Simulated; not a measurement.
**Simulated STM of Ag(100)-(2x1)-Fe surface alloy**

What would an STM show on Ag(100)-(2x1)-Fe surface alloy at several biases?

Calculated with an electronic-structure code; plane-wave DFT, PBE, built-in PAW, in the first sound run; inputs show where later runs differ.

**1. Set-up**

The cell holds 8 atoms: 7 Ag and 1 Fe. Its edges and angles: a = 5.784 Å, b = 2.892 Å, c = 23.435 Å, α = 90.0°, β = 90.0°, γ = 90.0°. Vacuum lies along c.

**2. Relaxation**

The structure is relaxed first, because levels and dipoles at a surface follow the positions of the outer atoms.

The input, input.yaml:

```yaml
crystal:
  lattice:
    - [5.7841334701, 0.0, 0.0]
    - [0.0, 2.8920667351, 0.0]
    - [0.0, 0.0, 23.435]
  atoms:
    - { symbol: Ag, position: [0.25, 0.5, 0.3627053552] }
    - { symbol: Ag, position: [0.75, 0.5, 0.3627053552] }
    - { symbol: Ag, position: [0.0, 0.0, 0.4499679966] }
    - { symbol: Ag, position: [0.5, 0.0, 0.4499679966] }
    - { symbol: Ag, position: [0.25, 0.5, 0.5372306379] }
    - { symbol: Ag, position: [0.75, 0.5, 0.5372306379] }
    - { symbol: Ag, position: [0.0, 0.0, 0.6244932793] }
    - { symbol: Fe, position: [0.5, 0.0, 0.6372946448], spin: 3.0 }
magnetization:
  spin_polarized: true
kpoints:
  mp_grid: { grid: [5, 10, 1] }
hamiltonian:
  xc: pbe
scf:
  occupations: { method: fermi_dirac, width: 0.1 }
  convergence: { dr2_threshold: 1.0e-08 }
efield:
  axis: 3
  dipole_correction: true
  ramp_position: 0.97
  ramp_width: 0.06
relax:
  f_tol: 0.015
  max_steps: 90
  constraints: [{ sites: [0, 1, 2, 3] }]
output:
  write_potential: true
  write_density: true
  volumetric_format: npy
```

Started as:

```console
dft run input.yaml --threads 4 --pin off --max-ram 12288MiB --backend cpu --events-out ev --progress --plain --runs-dir out
```

Numbers of over 12 decimals in the logs are rounded to 6 here.

Output:

```text
Engine: dft, aarch64-unknown-linux-gnu
Pseudopotentials: kind: paw
Pseudopotential: Ag, paw, valence charge 19, recommended cutoff 420 eV (normal), Ag.paw
Pseudopotential: Fe, paw, valence charge 16, recommended cutoff 420 eV (normal), Fe.paw
Functional definition: PBE
  parameter kappa = 0.804
  parameter beta = 0.066725
  exchange = pbe_x(kappa = kappa, mu = beta*pi^2/3)
  correlation = pbe_c(beta = beta)
Crystal: 8 atoms, lattice volume = 392.023 Å³
Basis set: ecut = 420 eV, 7657 PW (Γ), exchange–correlation on 80×40×320 points (8 copies of the dense FFT grid, shifted against one another)
Bands: 92, of which v1, the nominal top of the filled ones, is band 75 counted from 1 (74 counted from 0)
Symmetry: 4 space group operations
k-points: 18 of 50
Non-local potential: Ag, projectors of the file, l = 0: 3, l = 1: 2, l = 2: 2, l = 3: 1
Non-local potential: Fe, projectors of the file, l = 0: 3, l = 1: 2, l = 2: 3, l = 3: 1
PAW form: soft (Blöchl's): semilocal exchange-correlation on the pseudo side does not see the compensation charge
PAW one-centre angular grid: Ag, 590 points (default); XC on 64 Gauss nodes
PAW one-centre angular grid: Fe, 590 points (default); XC on 64 Gauss nodes
Initial density: superposition of atomic densities (neutral atoms: chi_scale 0, normalization atom)
Starting moments: Σ|m| = 3 μB on 1 of 8 sites
Initial wavefunctions: pseudopotential atomic-orbital guess
Functional: x = pbe(κ = 0.804, μ = 0.219515), c = pbe(β = 0.066725)
SCF iter   1: F=—  HF=-57611.609417 eV  |F-HF|=—  |Δ(HF+E_count)|=         —  Δρ=2.28e-2 (↑2.28e-2 ↓1.99e-2)  dr2=1.10e1  dr2_m=1.25e-1  M=3.008 μB ∫|m|=3.227 μB  β_m=1.00  ethr=3.10e-3  p=-0.000 e·Å  D=-1.47e-6 V/Å  ΔV_dip=0.00 eV  dr2_dipole=1.17e0  V_vac-E_F(+/−)=4.82/4.82 eV  ⟨swp⟩=7.4  Hψ=13751  notcnv=0  defer=57
Mixer restart at iter 1: flushing history
efield: sawtooth ramp at fractional position 0.9700 (set: `efield.ramp_position`, or a place that a band, a saddle search or an elastic batch's reference lends), width 0.0600; the density the first Hamiltonian is built on has a dipole p = -0.000 e·Å; the dipole correction subtracts the counter field D = -1.47e-6 V/Å, which shifts the + side's vacuum level by +0.00 eV against the − side's; the planar-averaged density in the ramp window peaks in size at 3.9e-6 e/Å³
preconditioner: auto → LDOS  [metal: Δε(μ)=0.029 eV  Ē_g=7.969 eV  σ=0.100 eV  W_gap=0.07  n_scr=74 (ndim 8)  ℏωp=17.3 eV  f_vac=0.590  D(μ)=6.35/eV (n_scr^D=30)]
spin=Collinear: LDOS preconditioning applied to the charge; magnetization (m = ρ↑ − ρ↓) channel mixes plain (no charge-response kernel on spin).
SCF iter   2: F=—  HF=-57610.494538 eV  |F-HF|=—  |Δ(HF+E_count)|=    1.11e0  Δρ=9.01e-3 (↑9.01e-3 ↓8.14e-3)  dr2=2.46e0  dr2_m=1.27e-2  M=3.035 μB ∫|m|=3.375 μB  β_m=0.39  ethr=3.10e-3  p=-0.006 e·Å  D=-2.95e-3 V/Å  ΔV_dip=0.07 eV  dr2_dipole=3.54e-1  V_vac-E_F(+/−)=4.70/4.63 eV  ⟨swp⟩=2.1  Hψ=5719  notcnv=0  defer=222
density mixer auto → msr1: a metal under ldos (density of states about μ 0.96 of a free-electron gas's, 74 screened modes)
SCF iter   3: F=—  HF=-57610.570630 eV  |F-HF|=—  |Δ(HF+E_count)|=   7.61e-2  Δρ=3.26e-3 (↑3.26e-3 ↓3.04e-3)  dr2=1.32e-1  dr2_m=2.80e-3  M=3.105 μB ∫|m|=3.518 μB  β_m=0.51  ethr=1.65e-3  p=-0.013 e·Å  D=-5.82e-3 V/Å  ΔV_dip=0.14 eV  dr2_dipole=2.12e-3  V_vac-E_F(+/−)=4.51/4.37 eV  ⟨swp⟩=2.1  Hψ=4130  notcnv=0  defer=239
SCF iter   4: F=—  HF=-57610.705648 eV  |F-HF|=—  |Δ(HF+E_count)|=         —  Δρ=2.74e-3 (↑1.40e-3 ↓2.74e-3)  dr2=9.43e-2  dr2_m=5.78e-3  M=3.187 μB ∫|m|=3.613 μB  β_m=0.51  ethr=8.89e-5  p=-0.008 e·Å  D=-3.56e-3 V/Å  ΔV_dip=0.08 eV  dr2_dipole=2.90e-2  V_vac-E_F(+/−)=4.35/4.26 eV  ⟨swp⟩=2.0  Hψ=5656  notcnv=0  defer=250
SCF iter   5: F=—  HF=-57610.713197 eV  |F-HF|=—  |Δ(HF+E_count)|=   7.55e-3  Δρ=1.26e-3 (↑7.66e-4 ↓1.26e-3)  dr2=1.77e-2  dr2_m=9.07e-4  M=3.166 μB ∫|m|=3.582 μB  β_m=0.71  ethr=6.33e-5  p=-0.002 e·Å  D=-9.01e-4 V/Å  ΔV_dip=0.02 eV  dr2_dipole=4.97e-3  V_vac-E_F(+/−)=4.30/4.28 eV  ⟨swp⟩=1.5  Hψ=3349  notcnv=0  defer=254
SCF iter   6: F=—  HF=-57610.721611 eV  |F-HF|=—  |Δ(HF+E_count)|=   8.41e-3  Δρ=7.29e-4 (↑3.84e-4 ↓7.29e-4)  dr2=1.19e-3  dr2_m=6.19e-4  M=3.155 μB ∫|m|=3.561 μB  β_m=0.85  ethr=1.19e-5  p=0.005 e·Å  D=2.33e-3 V/Å  ΔV_dip=-0.05 eV  dr2_dipole=2.36e-5  V_vac-E_F(+/−)=4.23/4.28 eV  ⟨swp⟩=2.0  Hψ=5388  notcnv=0  defer=254
SCF iter   7: F=—  HF=-57610.723489 eV  |F-HF|=—  |Δ(HF+E_count)|=   1.88e-3  Δρ=6.69e-4 (↑2.58e-4 ↓6.69e-4)  dr2=1.34e-3  dr2_m=3.52e-4  M=3.152 μB ∫|m|=3.554 μB  β_m=0.93  ethr=7.97e-7  p=0.007 e·Å  D=3.31e-3 V/Å  ΔV_dip=-0.08 eV  dr2_dipole=8.80e-6  V_vac-E_F(+/−)=4.20/4.28 eV  ⟨swp⟩=2.1  Hψ=6168  notcnv=0  defer=254
SCF iter   8: F=—  HF=-57610.724580 eV  |F-HF|=—  |Δ(HF+E_count)|=   1.09e-3  Δρ=4.16e-4 (↑1.24e-4 ↓4.16e-4)  dr2=3.96e-4  dr2_m=1.56e-4  M=3.156 μB ∫|m|=3.552 μB  β_m=0.96  ethr=7.97e-7  p=0.009 e·Å  D=4.27e-3 V/Å  ΔV_dip=-0.10 eV  dr2_dipole=3.72e-5  V_vac-E_F(+/−)=4.17/4.27 eV  ⟨swp⟩=2.0  Hψ=6057  notcnv=0  defer=254
SCF iter   9: F=—  HF=-57610.725894 eV  |F-HF|=—  |Δ(HF+E_count)|=   1.31e-3  Δρ=3.16e-4 (↑1.62e-4 ↓3.16e-4)  dr2=7.01e-4  dr2_m=7.62e-5  M=3.160 μB ∫|m|=3.550 μB  β_m=0.98  ethr=2.66e-7  p=0.009 e·Å  D=4.35e-3 V/Å  ΔV_dip=-0.10 eV  dr2_dipole=5.05e-5  V_vac-E_F(+/−)=4.17/4.27 eV  ⟨swp⟩=2.9  Hψ=6273  notcnv=0  defer=250
SCF iter  10: F=—  HF=-57610.726248 eV  |F-HF|=—  |Δ(HF+E_count)|=   3.54e-4  Δρ=2.36e-4 (↑1.40e-4 ↓2.36e-4)  dr2=4.14e-4  dr2_m=3.91e-5  M=3.161 μB ∫|m|=3.546 μB  β_m=0.95  ethr=2.66e-7  p=0.009 e·Å  D=4.18e-3 V/Å  ΔV_dip=-0.10 eV  dr2_dipole=2.22e-5  V_vac-E_F(+/−)=4.17/4.27 eV  ⟨swp⟩=2.0  Hψ=6125  notcnv=0  defer=250
SCF iter  11: F=—  HF=-57610.726351 eV  |F-HF|=—  |Δ(HF+E_count)|=   1.03e-4  Δρ=1.14e-4 (↑7.36e-5 ↓1.14e-4)  dr2=1.02e-4  dr2_m=8.47e-6  M=3.161 μB ∫|m|=3.543 μB  β_m=0.89  ethr=2.66e-7  p=0.009 e·Å  D=4.31e-3 V/Å  ΔV_dip=-0.10 eV  dr2_dipole=3.80e-6  V_vac-E_F(+/−)=4.17/4.28 eV  ⟨swp⟩=2.0  Hψ=5827  notcnv=0  defer=250
SCF iter  12: F=—  HF=-57610.726365 eV  |F-HF|=—  |Δ(HF+E_count)|=   1.42e-5  Δρ=7.05e-5 (↑6.04e-5 ↓7.05e-5)  dr2=5.89e-5  dr2_m=1.62e-6  M=3.162 μB ∫|m|=3.543 μB  β_m=0.75  ethr=6.83e-8  p=0.009 e·Å  D=4.37e-3 V/Å  ΔV_dip=-0.10 eV  dr2_dipole=2.26e-7  V_vac-E_F(+/−)=4.17/4.27 eV  ⟨swp⟩=2.0  Hψ=6023  notcnv=0  defer=250
[...]
efield: sawtooth ramp at fractional position 0.9700 (set: `efield.ramp_position`, or a place that a band, a saddle search or an elastic batch's reference lends), width 0.0600; the density the first Hamiltonian is built on has a dipole p = 0.002 e·Å; the dipole correction subtracts the counter field D = 7.53e-4 V/Å, which shifts the + side's vacuum level by -0.02 eV against the − side's; the planar-averaged density in the ramp window peaks in size at 2.9e-6 e/Å³
preconditioner: auto → LDOS  [metal: Δε(μ)=0.025 eV  Ē_g=8.445 eV  σ=0.100 eV  W_gap=0.06  n_scr=40 (ndim 8)  ℏωp=17.3 eV  f_vac=0.599  D(μ)=5.31/eV (n_scr^D=28)]
spin=Collinear: LDOS preconditioning applied to the charge; magnetization (m = ρ↑ − ρ↓) channel mixes plain (no charge-response kernel on spin).
SCF iter   2: F=—  HF=-57611.029073 eV  |F-HF|=—  |Δ(HF+E_count)|=   2.44e-4  Δρ=3.73e-5 (↑3.42e-5 ↓3.73e-5)  dr2=8.87e-6  dr2_m=6.81e-8  M=3.035 μB ∫|m|=3.460 μB  β_m=0.35  ethr=2.43e-8  p=0.002 e·Å  D=7.74e-4 V/Å  ΔV_dip=-0.02 eV  dr2_dipole=2.38e-7  V_vac-E_F(+/−)=4.20/4.22 eV  ⟨swp⟩=2.0  Hψ=6273  notcnv=0  defer=243
density mixer auto → msr1: a metal under ldos (density of states about μ 0.89 of a free-electron gas's, 74 screened modes)
SCF iter   3: F=—  HF=-57611.029072 eV  |F-HF|=—  |Δ(HF+E_count)|=   6.19e-7  Δρ=2.71e-5 (↑2.71e-5 ↓1.52e-5)  dr2=1.66e-6  dr2_m=4.68e-7  M=3.035 μB ∫|m|=3.460 μB  β_m=0.63  ethr=5.95e-9  p=0.002 e·Å  D=7.81e-4 V/Å  ΔV_dip=-0.02 eV  dr2_dipole=2.30e-8  V_vac-E_F(+/−)=4.20/4.22 eV  ⟨swp⟩=2.1  Hψ=5168  notcnv=0  defer=243
SCF iter   4: F=—  HF=-57611.029074 eV  |F-HF|=—  |Δ(HF+E_count)|=   1.20e-6  Δρ=5.99e-6 (↑4.81e-6 ↓5.99e-6)  dr2=1.92e-7  dr2_m=2.84e-8  M=3.035 μB ∫|m|=3.460 μB  β_m=0.74  ethr=1.11e-9  p=0.002 e·Å  D=7.68e-4 V/Å  ΔV_dip=-0.02 eV  dr2_dipole=1.27e-10  V_vac-E_F(+/−)=4.20/4.22 eV  ⟨swp⟩=2.0  Hψ=5758  notcnv=0  defer=243
SCF iter   5: F=—  HF=-57611.029074 eV  |F-HF|=—  |Δ(HF+E_count)|=   1.27e-7  Δρ=4.04e-6 (↑1.56e-6 ↓4.04e-6)  dr2=5.70e-8  dr2_m=1.55e-8  M=3.035 μB ∫|m|=3.460 μB  β_m=0.77  ethr=1.29e-10  p=0.002 e·Å  D=7.60e-4 V/Å  ΔV_dip=-0.02 eV  dr2_dipole=1.29e-12  V_vac-E_F(+/−)=4.20/4.22 eV  ⟨swp⟩=2.1  Hψ=4998  notcnv=0  defer=243
SCF iter   6: F=—  HF=-57611.029074 eV  |F-HF|=—  |Δ(HF+E_count)|=   5.29e-8  Δρ=2.44e-6 (↑6.91e-7 ↓2.44e-6)  dr2=1.10e-8  dr2_m=5.88e-9  M=3.035 μB ∫|m|=3.460 μB  β_m=0.88  ethr=3.82e-11  p=0.002 e·Å  D=7.59e-4 V/Å  ΔV_dip=-0.02 eV  dr2_dipole=6.44e-10  V_vac-E_F(+/−)=4.20/4.22 eV  ⟨swp⟩=2.0  Hψ=5799  notcnv=0  defer=243
SCF iter   7: F=—  HF=-57611.029074 eV  |F-HF|=—  |Δ(HF+E_count)|=   1.71e-8  Δρ=1.53e-6 (↑6.93e-7 ↓1.53e-6)  dr2=1.02e-8  dr2_m=1.96e-9  M=3.035 μB ∫|m|=3.460 μB  β_m=0.93  ethr=7.41e-12  p=0.002 e·Å  D=7.56e-4 V/Å  ΔV_dip=-0.02 eV  dr2_dipole=1.16e-10  V_vac-E_F(+/−)=4.20/4.22 eV  ⟨swp⟩=2.9  Hψ=6696  notcnv=0  defer=243
SCF iter   8: F=-57611.029074 eV  HF=-57611.029074 eV  |F-HF|=2.50e-9  |Δ(HF+E_count)|=   1.16e-8  Δρ=7.92e-7 (↑4.01e-7 ↓7.92e-7)  dr2=4.55e-9  dr2_m=5.47e-10  M=3.035 μB ∫|m|=3.460 μB  ethr=6.71e-12  p=0.002 e·Å  D=7.55e-4 V/Å  ΔV_dip=-0.02 eV  dr2_dipole=6.96e-10  V_vac-E_F(+/−)=4.20/4.22 eV  ⟨swp⟩=6.0  Hψ=19543  notcnv=0
SCF 5 converged in 8 iterations: F = -57611.029074 eV  dr2 = 4.55e-9
relax step   5: F+E_penalty+E_count = -57611.02907380 eV  Δ(F+E_penalty+E_count) = -6.616e-5 eV  max|allowed force component| = 2.607e-3 eV/Å  Δτ_max = 0.0035 Å  (8 SCF iters, accepted)
NSCF: frozen V_eff on 18 k-points
the band table was solved once a step of the walk had ended and its energy, with any forces and stress, was formed, with the checks that follow a solve (17362 applications of the Hamiltonian). They found nothing against the state; the energy, forces and stress were not computed again (output.eigenvalues in the input reference)
WARN: The output density's exchange-correlation potential varies sharply where the density is thin. Do not read a vacuum level from v_tot or v_xc, or from such a field of the output density. On a cell that repeats whose density bears no net charge and no dipole along the vacuum's axis use v_es (v_loc + v_h of the components); under efield.dipole_correction with no amplitude use v_es + v_field, which holds any externa [...]
SCF converged after 8 iterations
Magnetization: 3.0350 μB (76.0175 up, 72.9825 down)
Absolute magnetization: 3.4628 μB (∫|ρ↑−ρ↓|, with the PAW one-centre terms)
Spin contamination: 0.2952 ħ² per cell (⟨S²⟩ above its minimum at these occupations)
Per-site moments (μB) at R_I (Å): [(-0.00405044, 1.192978), (-0.00405044, 1.192978), (-0.00714926, 1.192978), (-0.00526515, 1.192978), (0.00286101, 1.132147), (0.00286101, 1.132147), (-0.00476231, 1.192978), (3.069071, 1.132147)]
Free energy (F): -57611.029074 eV
Harris-Foulkes:  -57611.029074 eV  (|F-HF|=2.50e-9)
Internal energy: -57610.856917 eV  (E = F + TS)
E sigma→0 (E₀):  -57610.942995 eV
Entropy (-TS):   -0.172157 eV (-21.520 meV/atom)
Fermi energy:    3.114756 eV
Dipole field:    D = 0.000781 V/Å  (p = 0.001691 e·Å, saw-weighted, corrected)
Work function:   Φ+ = 4.1994 eV   Φ− = 4.2177 eV
Levels:          The Fermi level and band energies are counted from a zero that moves with the ramp; work functions are not
--- Per-component energies (eV) ---
  E_band       = -3981.807659
  E_kinetic    = 4032.546513
  E_local      = -222529.918270  (includes V_loc(G=0)·N_el)
  E_nonlocal   = 789.666049
  E_hartree    = 109351.712032
  E_xc         = -1404.854218
  E_vxc        = -1786.175432  (∫ρ·V_xc dr)
  E_paw        = -28687.409154  (= ΣΔE_a)
  E_vpaw       = -3191.365957  (= ΣTr[D̂ρ^β])
  E_aug_tail   = 0.003118  (compensation charges beyond the density's cutoff)
  E_efield     = 0.000001  (sawtooth field / dipole correction)
  E_vefield    = 0.022338  (∫n·V_field dr)
  E_ewald      = 80837.397013
  E_smearing   = -0.172157  (= −TS)
  E_closure    = 0.000000  (closes the sum)
  Σ components = -57611.029074   (vs F -57611.029074, Δ=0.00e0)
--- Forces (eV/Å), atoms counted from 1 ---
  atom   1  Ag    -0.00789485     0.00000000    -0.09524352
  atom   2  Ag     0.00789485     0.00000000    -0.09524352
  atom   3  Ag     0.00000000     0.00000000     0.08921129
  atom   4  Ag     0.00000000     0.00000000     0.10233202
  atom   5  Ag     0.00260656     0.00000000    -0.00125822
  atom   6  Ag    -0.00260656     0.00000000    -0.00125822
  atom   7  Ag     0.00000000     0.00000000     0.00162122
  atom   8  Fe     0.00000000     0.00000000    -0.00019479
  max |Σ_I F_I| component: 3.37e-5 eV/Å
--- Band table (eV; the first three rows and the last of 36) ---
  k-point 0 ↑: bands = [... 71 lower, 0.5350, 0.8890, 1.0113, 1.0828, 2.5738, 2.6555, 2.8837, 3.0606, ... 13 higher]
  k-point 1 ↑: bands = [... 71 lower, 0.8298, 0.9113, 0.9350, 0.9510, 2.8382, 2.8860, 3.1510, 3.4358, ... 13 higher]
  k-point 2 ↑: bands = [... 71 lower, 0.7773, 0.8021, 0.9610, 1.4694, 3.4076, 3.4247, 3.8467, 4.3362, ... 13 higher]
  k-point 17 ↓: bands = [... 71 lower, 3.5998, 3.7271, 4.0490, 4.2750, 4.4139, 4.6859, 4.8444, 5.6932, ... 13 higher]
--- Relaxed structure (5 steps of the walk, 5 accepted, 0 SCFs on fresh bases) ---
  F+E_penalty+E_count = -57611.02907380 eV   max|allowed force component| = 2.607e-3 eV/Å
  atoms:
    - { symbol: Ag, position: [0.25, 0.5, 0.362705] }
    - { symbol: Ag, position: [0.75, 0.5, 0.362705] }
    - { symbol: Ag, position: [0.0, 0.0, 0.449968] }
    - { symbol: Ag, position: [0.5, 0.0, 0.449968] }
    - { symbol: Ag, position: [0.249523, 0.5, 0.540622] }
    - { symbol: Ag, position: [0.750477, 0.5, 0.540622] }
    - { symbol: Ag, position: [0.0, 0.0, 0.629230] }
    - { symbol: Fe, position: [0.5, 0.0, 0.618640] }
```

Elapsed: 4.7 min, on 4 threads of Arm Neoverse V1, shared host; peak memory 1.7 GiB; 18 min of CPU time.

Step by step:

```
step  energy less that of the first step (eV)  largest force component (eV/Å)
   1                                   0.0000                          0.8560
   2                                  -0.2365                          0.5229
   3                                  -0.2948                          0.1643
   4                                  -0.3027                          0.0179
   5                                  -0.3027                          0.0026
```

The run keeps the 4 symmetry operations that it works with, so distortions that break them were not tested.

The atoms that moved most (Å):

```
atom      dx     dy      dz  length
 Fe8   0.000  0.000  -0.437   0.437
 Ag7   0.000  0.000   0.111   0.111
 Ag6   0.003  0.000   0.079   0.080
 Ag5  -0.003  0.000   0.079   0.080
```

This step gave:

- energy at zero smearing: -57610.9430 eV
- total moment: 3.035 μB
- site moments: -0.004050, -0.004050, -0.007149, -0.005265, 0.002861, 0.002861, -0.004762, 3.069 μB
- work function, upper face: 4.199 eV
- dipole along the normal: 0.001691 e·Å

Site moment by atom:

```
atom  site moment (μB)
 Ag1              0.00
 Ag2              0.00
 Ag3             -0.01
 Ag4             -0.01
 Ag5              0.00
 Ag6              0.00
 Ag7              0.00
 Fe8              3.07
```

The relaxation took 5 steps and lowered the energy by 0.30 eV; the largest force on the free atoms ends at 0.0026 eV/Å.

The work function of the upper face is 4.20 eV.

(Part 1 of 5 ends here.)

[Logs are printed without paths, hosts, clocks, repeated set-up lines and the standing remarks that a program may print on its own settings, such as how far it seeks lower states.]

[Hosts, paths, dates, database ids (printed as entryN), source tags and the programs' standing remarks are cut or masked in the printed files.]
